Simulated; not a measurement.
**CN on Ni(110): change of the work function**

Aim: the work function of Ni(110) at several coverages of CN (longbridge site), and the dipole that each adsorbate carries.

Calculated with an electronic-structure code; plane-wave DFT, PBE, built-in PAW, in the first sound run; inputs show where later runs differ.

### 1. The structure

The cell holds 5 atoms: 5 Ni. Its edges and angles: a = 3.520 Å, b = 2.489 Å, c = 22.978 Å, α = 90.0°, β = 90.0°, γ = 90.0°. Vacuum lies along c.

### 2. The clean slab

The bare slab comes first, as the zero from which every change is counted. The two lowest layers are held at bulk places and the upper ones relax. The dipole correction removes the false field that a one-sided slab makes across the periodic vacuum, so each face gets a flat vacuum level of its own.

File input.yaml:

```yaml
crystal:
  lattice:
    - [3.52, 0.0, 0.0]
    - [0.0, 2.4890158698, 0.0]
    - [0.0, 0.0, 22.9780317396]
  atoms:
    - { symbol: Ni, position: [0.0, 0.0, 0.3916784563], spin: 0.7 }
    - { symbol: Ni, position: [0.5, 0.5, 0.4458392281], spin: 0.7 }
    - { symbol: Ni, position: [0.0, 0.0, 0.5], spin: 0.7 }
    - { symbol: Ni, position: [0.5, 0.5, 0.5541607719], spin: 0.7 }
    - { symbol: Ni, position: [0.0, 0.0, 0.6083215437], spin: 0.7 }
magnetization:
  spin_polarized: true
kpoints:
  mp_grid: { grid: [9, 12, 1] }
hamiltonian:
  xc: pbe
scf:
  occupations: { method: fermi_dirac, width: 0.1 }
  convergence: { dr2_threshold: 1.0e-08 }
efield:
  axis: 3
  dipole_correction: true
  ramp_position: 0.97
  ramp_width: 0.06
relax:
  f_tol: 0.02
  max_steps: 60
  constraints: [{ sites: [0, 1] }]
output:
  write_potential: true
  write_density: true
  volumetric_format: npy
```

Started as:

```
$ dft run input.yaml --threads 4 --pin off --max-ram 12288MiB --backend cpu --events-out ev --progress --plain --runs-dir out
```

Numbers of over 12 decimals in the logs are rounded to 6 here.

The program printed:

```text
Engine: dft, aarch64-unknown-linux-gnu
Pseudopotentials: kind: paw
Pseudopotential: Ni, paw, valence charge 18, recommended cutoff 420 eV (normal), Ni.paw
Functional definition: PBE
  parameter kappa = 0.804
  parameter beta = 0.066725
  exchange = pbe_x(kappa = kappa, mu = beta*pi^2/3)
  correlation = pbe_c(beta = beta)
Crystal: 5 atoms, lattice volume = 201.318 Å³
Basis set: ecut = 420 eV, 3931 PW (Γ), exchange–correlation on 48×36×320 points (8 copies of the dense FFT grid, shifted against one another)
Bands: 57, of which v1, the nominal top of the filled ones, is band 45 counted from 1 (44 counted from 0)
Symmetry: 4 space group operations
k-points: 35 of 108
Non-local potential: Ni, projectors of the file, l = 0: 3, l = 1: 2, l = 2: 3, l = 3: 1
PAW form: soft (Blöchl's): semilocal exchange-correlation on the pseudo side does not see the compensation charge
PAW one-centre angular grid: Ni, 590 points (default); XC on 64 Gauss nodes
Initial density: superposition of atomic densities (neutral atoms: chi_scale 0, normalization atom)
Starting moments: Σ|m| = 3.5 μB on 5 of 5 sites
Initial wavefunctions: pseudopotential atomic-orbital guess
Functional: x = pbe(κ = 0.804, μ = 0.219515), c = pbe(β = 0.066725)
SCF iter   1: F=—  HF=-29191.343229 eV  |F-HF|=—  |Δ(HF+E_count)|=         —  Δρ=2.20e-2 (↑1.67e-2 ↓2.20e-2)  dr2=5.31e0  dr2_m=3.78e-1  M=3.819 μB ∫|m|=3.978 μB  β_m=1.00  ethr=3.10e-3  p=0.000 e·Å  D=5.36e-14 V/Å  ΔV_dip=-0.00 eV  dr2_dipole=2.12e-8  V_vac-E_F(+/−)=7.07/7.07 eV  ⟨swp⟩=11.1  Hψ=20992  notcnv=0  defer=76
Mixer restart at iter 1: flushing history
efield: sawtooth ramp at fractional position 0.9700 (set: `efield.ramp_position`, or a place that a band, a saddle search or an elastic batch's reference lends), width 0.0600; the density the first Hamiltonian is built on has a dipole p = 0.000 e·Å; the dipole correction subtracts the counter field D = 5.36e-14 V/Å, which shifts the + side's vacuum level by -0.00 eV against the − side's; the planar-averaged density in the ramp window peaks in size at 1.0e-5 e/Å³
preconditioner: auto → LDOS  [metal: Δε(μ)=0.009 eV  Ē_g=7.105 eV  σ=0.100 eV  W_gap=0.02  n_scr=38 (ndim 8)  ℏωp=18.5 eV  f_vac=0.647  D(μ)=10.96/eV (n_scr^D=98)]
spin=Collinear: LDOS preconditioning applied to the charge; magnetization (m = ρ↑ − ρ↓) channel mixes plain (no charge-response kernel on spin).
SCF iter   2: F=—  HF=-29192.104202 eV  |F-HF|=—  |Δ(HF+E_count)|=   7.61e-1  Δρ=1.32e-2 (↑1.32e-2 ↓9.92e-3)  dr2=1.36e0  dr2_m=1.26e-2  M=3.828 μB ∫|m|=4.138 μB  β_m=0.35  ethr=3.10e-3  p=-0.000 e·Å  D=-1.56e-5 V/Å  ΔV_dip=0.00 eV  dr2_dipole=4.18e-8  V_vac-E_F(+/−)=6.04/6.04 eV  ⟨swp⟩=3.0  Hψ=6926  notcnv=0  defer=167
density mixer auto → msr1: a metal under ldos (density of states about μ 3.90 of a free-electron gas's, 38 screened modes)
SCF iter   3: F=—  HF=-29194.276114 eV  |F-HF|=—  |Δ(HF+E_count)|=    2.17e0  Δρ=4.25e-3 (↑3.61e-3 ↓4.25e-3)  dr2=1.64e-1  dr2_m=2.88e-3  M=3.853 μB ∫|m|=4.220 μB  β_m=0.43  ethr=1.51e-3  p=-0.000 e·Å  D=-2.76e-5 V/Å  ΔV_dip=0.00 eV  dr2_dipole=6.47e-8  V_vac-E_F(+/−)=5.34/5.34 eV  ⟨swp⟩=3.3  Hψ=6600  notcnv=0  defer=174
SCF iter   4: F=—  HF=-29195.630513 eV  |F-HF|=—  |Δ(HF+E_count)|=         —  Δρ=5.58e-3 (↑4.17e-3 ↓5.58e-3)  dr2=1.22e-1  dr2_m=4.11e-3  M=3.828 μB ∫|m|=4.258 μB  β_m=0.43  ethr=1.83e-4  p=-0.000 e·Å  D=-1.95e-5 V/Å  ΔV_dip=0.00 eV  dr2_dipole=1.48e-8  V_vac-E_F(+/−)=4.87/4.87 eV  ⟨swp⟩=2.8  Hψ=6835  notcnv=0  defer=168
SCF iter   5: F=—  HF=-29196.012952 eV  |F-HF|=—  |Δ(HF+E_count)|=   3.82e-1  Δρ=4.20e-3 (↑1.29e-3 ↓4.20e-3)  dr2=3.85e-2  dr2_m=6.49e-3  M=3.724 μB ∫|m|=4.167 μB  β_m=0.72  ethr=1.36e-4  p=-0.000 e·Å  D=-2.05e-5 V/Å  ΔV_dip=0.00 eV  dr2_dipole=1.59e-8  V_vac-E_F(+/−)=4.74/4.74 eV  ⟨swp⟩=2.1  Hψ=6403  notcnv=0  defer=165
SCF iter   6: F=—  HF=-29196.161058 eV  |F-HF|=—  |Δ(HF+E_count)|=   1.48e-1  Δρ=3.81e-3 (↑1.38e-3 ↓3.81e-3)  dr2=3.09e-2  dr2_m=3.86e-3  M=3.598 μB ∫|m|=4.049 μB  β_m=0.86  ethr=4.28e-5  p=-0.000 e·Å  D=-1.07e-5 V/Å  ΔV_dip=0.00 eV  dr2_dipole=1.99e-9  V_vac-E_F(+/−)=4.62/4.62 eV  ⟨swp⟩=2.3  Hψ=6477  notcnv=0  defer=161
SCF iter   7: F=—  HF=-29196.163320 eV  |F-HF|=—  |Δ(HF+E_count)|=   2.26e-3  Δρ=1.25e-3 (↑8.63e-4 ↓1.25e-3)  dr2=4.92e-3  dr2_m=2.80e-4  M=3.586 μB ∫|m|=4.034 μB  β_m=0.70  ethr=3.43e-5  p=-0.000 e·Å  D=-9.01e-6 V/Å  ΔV_dip=0.00 eV  dr2_dipole=8.81e-9  V_vac-E_F(+/−)=4.56/4.56 eV  ⟨swp⟩=2.1  Hψ=6671  notcnv=0  defer=171
SCF iter   8: F=—  HF=-29196.162154 eV  |F-HF|=—  |Δ(HF+E_count)|=   1.17e-3  Δρ=4.35e-4 (↑1.16e-4 ↓4.35e-4)  dr2=4.38e-4  dr2_m=1.22e-4  M=3.583 μB ∫|m|=4.032 μB  β_m=0.83  ethr=5.47e-6  p=-0.000 e·Å  D=-1.08e-6 V/Å  ΔV_dip=0.00 eV  dr2_dipole=3.62e-11  V_vac-E_F(+/−)=4.56/4.56 eV  ⟨swp⟩=2.0  Hψ=6240  notcnv=0  defer=177
SCF iter   9: F=—  HF=-29196.162151 eV  |F-HF|=—  |Δ(HF+E_count)|=   2.90e-6  Δρ=1.38e-4 (↑1.38e-4 ↓1.21e-4)  dr2=2.86e-5  dr2_m=1.86e-5  M=3.581 μB ∫|m|=4.031 μB  β_m=0.91  ethr=4.87e-7  p=-0.000 e·Å  D=-3.60e-6 V/Å  ΔV_dip=0.00 eV  dr2_dipole=1.01e-10  V_vac-E_F(+/−)=4.53/4.53 eV  ⟨swp⟩=2.7  Hψ=6468  notcnv=0  defer=178
SCF iter  10: F=—  HF=-29196.162167 eV  |F-HF|=—  |Δ(HF+E_count)|=   1.58e-5  Δρ=1.42e-4 (↑7.88e-5 ↓1.42e-4)  dr2=5.94e-5  dr2_m=3.60e-6  M=3.580 μB ∫|m|=4.031 μB  β_m=0.91  ethr=3.18e-8  p=0.000 e·Å  D=6.03e-6 V/Å  ΔV_dip=-0.00 eV  dr2_dipole=5.91e-9  V_vac-E_F(+/−)=4.53/4.53 eV  ⟨swp⟩=2.5  Hψ=7734  notcnv=0  defer=179
SCF iter  11: F=—  HF=-29196.162159 eV  |F-HF|=—  |Δ(HF+E_count)|=   8.09e-6  Δρ=2.65e-5 (↑2.44e-5 ↓2.65e-5)  dr2=2.42e-6  dr2_m=4.04e-7  M=3.580 μB ∫|m|=4.031 μB  β_m=0.85  ethr=3.18e-8  p=-0.000 e·Å  D=-5.31e-6 V/Å  ΔV_dip=0.00 eV  dr2_dipole=2.07e-10  V_vac-E_F(+/−)=4.53/4.53 eV  ⟨swp⟩=2.1  Hψ=6113  notcnv=0  defer=179
SCF iter  12: F=—  HF=-29196.162160 eV  |F-HF|=—  |Δ(HF+E_count)|=   5.72e-7  Δρ=1.98e-5 (↑1.28e-5 ↓1.98e-5)  dr2=1.11e-6  dr2_m=9.09e-8  M=3.580 μB ∫|m|=4.031 μB  β_m=0.66  ethr=2.68e-9  p=0.000 e·Å  D=8.21e-6 V/Å  ΔV_dip=-0.00 eV  dr2_dipole=2.91e-9  V_vac-E_F(+/−)=4.53/4.53 eV  ⟨swp⟩=3.2  Hψ=8640  notcnv=0  defer=178
SCF iter  13: F=—  HF=-29196.162159 eV  |F-HF|=—  |Δ(HF+E_count)|=   1.84e-7  Δρ=6.85e-6 (↑3.61e-6 ↓6.85e-6)  dr2=1.15e-7  dr2_m=2.27e-8  M=3.580 μB ∫|m|=4.031 μB  β_m=0.69  ethr=1.24e-9  p=-0.000 e·Å  D=-1.73e-6 V/Å  ΔV_dip=0.00 eV  dr2_dipole=7.16e-9  V_vac-E_F(+/−)=4.53/4.53 eV  ⟨swp⟩=2.0  Hψ=5678  notcnv=0  defer=178
[...]
spin=Collinear: LDOS preconditioning applied to the charge; magnetization (m = ρ↑ − ρ↓) channel mixes plain (no charge-response kernel on spin).
SCF iter   2: F=—  HF=-29196.212247 eV  |F-HF|=—  |Δ(HF+E_count)|=   8.91e-7  Δρ=1.13e-4 (↑1.13e-4 ↓1.10e-4)  dr2=1.21e-4  dr2_m=7.33e-7  M=3.555 μB ∫|m|=3.999 μB  β_m=0.33  ethr=5.24e-7  p=-0.003 e·Å  D=-3.11e-3 V/Å  ΔV_dip=0.07 eV  dr2_dipole=3.46e-5  V_vac-E_F(+/−)=4.57/4.50 eV  ⟨swp⟩=2.1  Hψ=5903  notcnv=0  defer=187
density mixer auto → msr1: a metal under ldos (density of states about μ 3.49 of a free-electron gas's, 38 screened modes)
SCF iter   3: F=—  HF=-29196.212243 eV  |F-HF|=—  |Δ(HF+E_count)|=   4.09e-6  Δρ=9.97e-5 (↑9.97e-5 ↓5.88e-5)  dr2=2.15e-5  dr2_m=4.89e-6  M=3.555 μB ∫|m|=3.999 μB  β_m=0.41  ethr=1.34e-7  p=-0.004 e·Å  D=-3.22e-3 V/Å  ΔV_dip=0.07 eV  dr2_dipole=3.83e-6  V_vac-E_F(+/−)=4.57/4.49 eV  ⟨swp⟩=1.8  Hψ=4587  notcnv=0  defer=187
SCF iter   4: F=—  HF=-29196.212249 eV  |F-HF|=—  |Δ(HF+E_count)|=   6.22e-6  Δρ=5.63e-5 (↑5.63e-5 ↓4.12e-5)  dr2=1.02e-5  dr2_m=2.92e-6  M=3.555 μB ∫|m|=3.999 μB  β_m=0.51  ethr=2.39e-8  p=-0.004 e·Å  D=-3.22e-3 V/Å  ΔV_dip=0.07 eV  dr2_dipole=1.89e-6  V_vac-E_F(+/−)=4.57/4.49 eV  ⟨swp⟩=2.0  Hψ=5485  notcnv=0  defer=187
SCF iter   5: F=—  HF=-29196.212254 eV  |F-HF|=—  |Δ(HF+E_count)|=   4.51e-6  Δρ=2.95e-5 (↑2.31e-5 ↓2.95e-5)  dr2=3.27e-7  dr2_m=1.16e-6  M=3.555 μB ∫|m|=4.000 μB  β_m=0.75  ethr=1.13e-8  p=-0.004 e·Å  D=-3.21e-3 V/Å  ΔV_dip=0.07 eV  dr2_dipole=3.88e-9  V_vac-E_F(+/−)=4.57/4.49 eV  ⟨swp⟩=2.5  Hψ=6450  notcnv=0  defer=187
SCF iter   6: F=—  HF=-29196.212255 eV  |F-HF|=—  |Δ(HF+E_count)|=   1.53e-6  Δρ=1.60e-5 (↑1.60e-5 ↓1.35e-5)  dr2=6.84e-7  dr2_m=1.78e-7  M=3.556 μB ∫|m|=4.000 μB  β_m=0.83  ethr=3.64e-10  p=-0.004 e·Å  D=-3.22e-3 V/Å  ΔV_dip=0.07 eV  dr2_dipole=5.67e-8  V_vac-E_F(+/−)=4.57/4.49 eV  ⟨swp⟩=2.8  Hψ=8101  notcnv=0  defer=186
SCF iter   7: F=—  HF=-29196.212256 eV  |F-HF|=—  |Δ(HF+E_count)|=   3.92e-7  Δρ=1.68e-5 (↑1.68e-5 ↓1.42e-5)  dr2=1.44e-6  dr2_m=1.42e-8  M=3.556 μB ∫|m|=4.000 μB  β_m=0.60  ethr=3.64e-10  p=-0.004 e·Å  D=-3.20e-3 V/Å  ΔV_dip=0.07 eV  dr2_dipole=1.20e-7  V_vac-E_F(+/−)=4.57/4.49 eV  ⟨swp⟩=3.0  Hψ=7932  notcnv=0  defer=186
SCF iter   8: F=—  HF=-29196.212255 eV  |F-HF|=—  |Δ(HF+E_count)|=   4.02e-7  Δρ=3.08e-6 (↑1.65e-6 ↓3.08e-6)  dr2=4.89e-9  dr2_m=8.77e-9  M=3.556 μB ∫|m|=4.000 μB  β_m=0.80  ethr=3.64e-10  p=-0.004 e·Å  D=-3.21e-3 V/Å  ΔV_dip=0.07 eV  dr2_dipole=3.04e-11  V_vac-E_F(+/−)=4.57/4.49 eV  ⟨swp⟩=2.2  Hψ=7237  notcnv=0  defer=186
SCF iter   9: F=—  HF=-29196.212255 eV  |F-HF|=—  |Δ(HF+E_count)|=   5.87e-8  Δρ=1.52e-6 (↑1.14e-6 ↓1.52e-6)  dr2=1.20e-8  dr2_m=3.48e-10  M=3.556 μB ∫|m|=4.000 μB  β_m=0.67  ethr=5.43e-12  p=-0.004 e·Å  D=-3.21e-3 V/Å  ΔV_dip=0.07 eV  dr2_dipole=5.67e-10  V_vac-E_F(+/−)=4.57/4.49 eV  ⟨swp⟩=3.0  Hψ=8968  notcnv=0  defer=186
SCF iter  10: F=—  HF=-29196.212255 eV  |F-HF|=—  |Δ(HF+E_count)|=  7.06e-10  Δρ=9.62e-7 (↑7.63e-7 ↓9.62e-7)  dr2=3.57e-9  dr2_m=1.09e-10  M=3.556 μB ∫|m|=4.000 μB  β_m=0.55  ethr=5.43e-12  p=-0.004 e·Å  D=-3.21e-3 V/Å  ΔV_dip=0.07 eV  dr2_dipole=1.50e-10  V_vac-E_F(+/−)=4.57/4.49 eV  ⟨swp⟩=2.1  Hψ=7028  notcnv=0  defer=186
SCF iter  11: F=—  HF=-29196.212255 eV  |F-HF|=—  |Δ(HF+E_count)|=   2.08e-9  Δρ=1.72e-6 (↑1.87e-7 ↓1.72e-6)  dr2=1.10e-8  dr2_m=1.13e-9  M=3.556 μB ∫|m|=4.000 μB  β_m=0.59  ethr=3.96e-12  p=-0.004 e·Å  D=-3.21e-3 V/Å  ΔV_dip=0.07 eV  dr2_dipole=9.45e-10  V_vac-E_F(+/−)=4.57/4.49 eV  ⟨swp⟩=2.0  Hψ=5645  notcnv=0  defer=186
SCF iter  12: F=-29196.212255 eV  HF=-29196.212255 eV  |F-HF|=2.59e-9  |Δ(HF+E_count)|=  3.64e-11  Δρ=9.71e-7 (↑5.98e-8 ↓9.71e-7)  dr2=2.99e-9  dr2_m=4.13e-10  M=3.556 μB ∫|m|=4.000 μB  ethr=3.96e-12  p=-0.004 e·Å  D=-3.21e-3 V/Å  ΔV_dip=0.07 eV  dr2_dipole=1.81e-10  V_vac-E_F(+/−)=4.57/4.49 eV  ⟨swp⟩=6.0  Hψ=21435  notcnv=0
SCF 4 converged in 12 iterations: F = -29196.212255 eV  dr2 = 2.99e-9
relax step   4: F+E_penalty+E_count = -29196.21225549 eV  Δ(F+E_penalty+E_count) = -1.899e-4 eV  max|allowed force component| = 4.617e-3 eV/Å  Δτ_max = 0.0044 Å  (12 SCF iters, accepted)
NSCF: frozen V_eff on 35 k-points
the band table was solved once a step of the walk had ended and its energy, with any forces and stress, was formed, with the checks that follow a solve (21363 applications of the Hamiltonian). They found nothing against the state; the energy, forces and stress were not computed again (output.eigenvalues in the input reference)
WARN: The output density's exchange-correlation potential varies sharply where the density is thin. Do not read a vacuum level from v_tot or v_xc, or from such a field of the output density. On a cell that repeats whose density bears no net charge and no dipole along the vacuum's axis use v_es (v_loc + v_h of the components); under efield.dipole_correction with no amplitude use v_es + v_field, which holds any externa [...]
SCF converged after 12 iterations
Magnetization: 3.5558 μB (46.7779 up, 43.2221 down)
Absolute magnetization: 4.0037 μB (∫|ρ↑−ρ↓|, with the PAW one-centre terms)
Spin contamination: 0.0487 ħ² per cell (⟨S²⟩ above its minimum at these occupations)
Per-site moments (μB) at R_I (Å): [(0.800919, 1.013387), (0.692782, 1.020119), (0.723428, 0.991969), (0.686288, 0.996901), (0.801323, 0.991969)]
Free energy (F): -29196.212255 eV
Harris-Foulkes:  -29196.212255 eV  (|F-HF|=2.59e-9)
Internal energy: -29195.909131 eV  (E = F + TS)
E sigma→0 (E₀):  -29196.060693 eV
Entropy (-TS):   -0.303125 eV (-60.625 meV/atom)
Fermi energy:    1.659019 eV
Dipole field:    D = -0.003232 V/Å  (p = -0.003596 e·Å, saw-weighted, corrected)
Work function:   Φ+ = 4.5658 eV   Φ− = 4.4916 eV
Levels:          The Fermi level and band energies are counted from a zero that moves with the ramp; work functions are not
--- Per-component energies (eV) ---
  E_band       = -2889.879871
  E_kinetic    = 1407.105043
  E_local      = -191035.573345  (includes V_loc(G=0)·N_el)
  E_nonlocal   = 3189.240097
  E_hartree    = 93365.607598
  E_xc         = -418.689267
  E_vxc        = -539.404272  (∫ρ·V_xc dr)
  E_paw        = -8157.582555  (= ΣΔE_a)
  E_vpaw       = -2642.452358  (= ΣTr[D̂ρ^β])
  E_aug_tail   = 0.002634  (compensation charges beyond the density's cutoff)
  E_efield     = 0.000006  (sawtooth field / dipole correction)
  E_vefield    = -0.006604  (∫n·V_field dr)
  E_ewald      = 72453.980658
  E_smearing   = -0.303125  (= −TS)
  E_closure    = 0.000000  (closes the sum)
  Σ components = -29196.212255   (vs F -29196.212255, Δ=0.00e0)
--- Forces (eV/Å), atoms counted from 1 ---
  atom   1  Ni     0.00000000     0.00000000     0.59855902
  atom   2  Ni     0.00000000     0.00000000    -0.59296374
  atom   3  Ni     0.00000000     0.00000000    -0.00461656
  atom   4  Ni     0.00000000     0.00000000    -0.00148598
  atom   5  Ni     0.00000000     0.00000000     0.00051423
  max |Σ_I F_I| component: 6.96e-6 eV/Å
--- Band table (eV; the first three rows and the last of 70) ---
  k-point 0 ↑: bands = [... 41 lower, 0.4571, 0.6708, 0.8069, 0.9434, 1.0063, 1.0252, 1.1549, 2.8797, ... 8 higher]
  k-point 1 ↑: bands = [... 41 lower, 0.5673, 0.6525, 0.6955, 0.9544, 1.0137, 1.0731, 1.1295, 3.0394, ... 8 higher]
  k-point 2 ↑: bands = [... 41 lower, 0.5959, 0.6536, 0.6550, 0.8893, 0.9290, 1.1505, 1.3933, 3.5056, ... 8 higher]
  k-point 34 ↓: bands = [... 41 lower, 1.8583, 1.8932, 1.9051, 2.0737, 2.7537, 3.0973, 5.3477, 5.8371, ... 8 higher]
--- Relaxed structure (4 steps of the walk, 4 accepted, 0 SCFs on fresh bases) ---
  F+E_penalty+E_count = -29196.21225549 eV   max|allowed force component| = 4.617e-3 eV/Å
  atoms:
    - { symbol: Ni, position: [0.0, 0.0, 0.3916784563] }
    - { symbol: Ni, position: [0.5, 0.5, 0.4458392281] }
    - { symbol: Ni, position: [0.0, 0.0, 0.498593] }
    - { symbol: Ni, position: [0.5, 0.5, 0.555691] }
    - { symbol: Ni, position: [0.0, 0.0, 0.603249] }
```

Run time: 1.9 min. Hardware: 4 threads of Arm Neoverse V1, shared host; peak memory 0.9 GiB; 7.6 min of CPU time.

Step by step:

| step | energy less that of the first step (eV) | largest force component (eV/Å) |
| --- | --- | --- |
| 1 | 0.0000 | 0.6635 |
| 2 | -0.0286 | 0.4257 |
| 3 | -0.0499 | 0.0543 |
| 4 | -0.0501 | 0.0046 |

Forces are held to the 4 operations that the run works with; a distortion that breaks them can't arise in this run.

The atoms that moved most (Å):

```
atom     dx     dy      dz  length
 Ni5  0.000  0.000  -0.117   0.117
 Ni4  0.000  0.000   0.035   0.035
 Ni3  0.000  0.000  -0.032   0.032
```

Final coordinates:

```xyz
5
Lattice="3.5200 0.0000 0.0000 0.0000 2.4890 0.0000 0.0000 0.0000 22.9780" Properties=species:S:1:pos:R:3
Ni    0.0000    0.0000    9.0000
Ni    1.7600    1.2445   10.2445
Ni    0.0000    0.0000   11.4567
Ni    1.7600    1.2445   12.7687
Ni    0.0000    0.0000   13.8615
```

Numbers from this step:

| Property | Result |
| --- | --- |
| energy at zero smearing | -29196.0607 eV |
| total moment | 3.556 μB |
| site moments | 0.8009, 0.6928, 0.7234, 0.6863, 0.8013 μB |
| work function, upper face | 4.566 eV |
| work function, lower face | 4.492 eV |
| dipole along the normal | -0.003596 e·Å |
| step between the vacuum levels | 0.07426 eV |

Running mean over 1.245 Å of the planar mean; the ramp of the sawtooth is left out. The electron's electrostatic potential energy less the Fermi level by z:

| z (Å) | electron's electrostatic potential energy less the Fermi level (eV) |
| --- | --- |
| 3.5 | 4.49 |
| 4.0 | 4.49 |
| 4.5 | 4.49 |
| 5.0 | 4.49 |
| 5.5 | 4.49 |
| 6.0 | 4.47 |
| 6.5 | 4.42 |
| 7.0 | 4.23 |
| 7.5 | 3.58 |
| 8.0 | 0.850 |
| 8.5 | -4.71 |
| 9.0 | -8.96 |
| 9.5 | -10.1 |
| 10.0 | -10.3 |
| 10.5 | -10.7 |
| 11.0 | -10.7 |
| 11.5 | -10.2 |
| 12.0 | -9.70 |
| 12.5 | -10.1 |
| 13.0 | -11.6 |
| 13.5 | -11.6 |
| 14.0 | -8.77 |
| 14.5 | -3.14 |
| 15.0 | 2.02 |
| 15.5 | 3.94 |
| 16.0 | 4.39 |
| 16.5 | 4.51 |
| 17.0 | 4.55 |
| 17.5 | 4.56 |
| 18.0 | 4.56 |
| 18.5 | 4.57 |
| 19.0 | 4.57 |
| 19.5 | 4.57 |

Site moment by atom:

| atom | site moment (μB) |
| --- | --- |
| Ni1 | 0.801 |
| Ni2 | 0.693 |
| Ni3 | 0.723 |
| Ni4 | 0.686 |
| Ni5 | 0.801 |

The relaxation took 4 steps and lowered the energy by 0.050 eV; the largest force on the free atoms ends at 0.0046 eV/Å.

The work function of the upper face is 4.57 eV.

[end of part 1 of 5]

[Logs are printed without paths, hosts, clocks, repeated set-up lines and the standing remarks that a program may print on its own settings, such as how far it seeks lower states.]

[Hosts, paths, dates, database ids (printed as entryN), source tags and the programs' standing remarks are cut or masked in the printed files.]

[Maps of the electrostatic potential energy from the program leave out the sawtooth potential of an applied field or a dipole correction, so their vacuum need not be flat; planar profiles and work functions include it.]
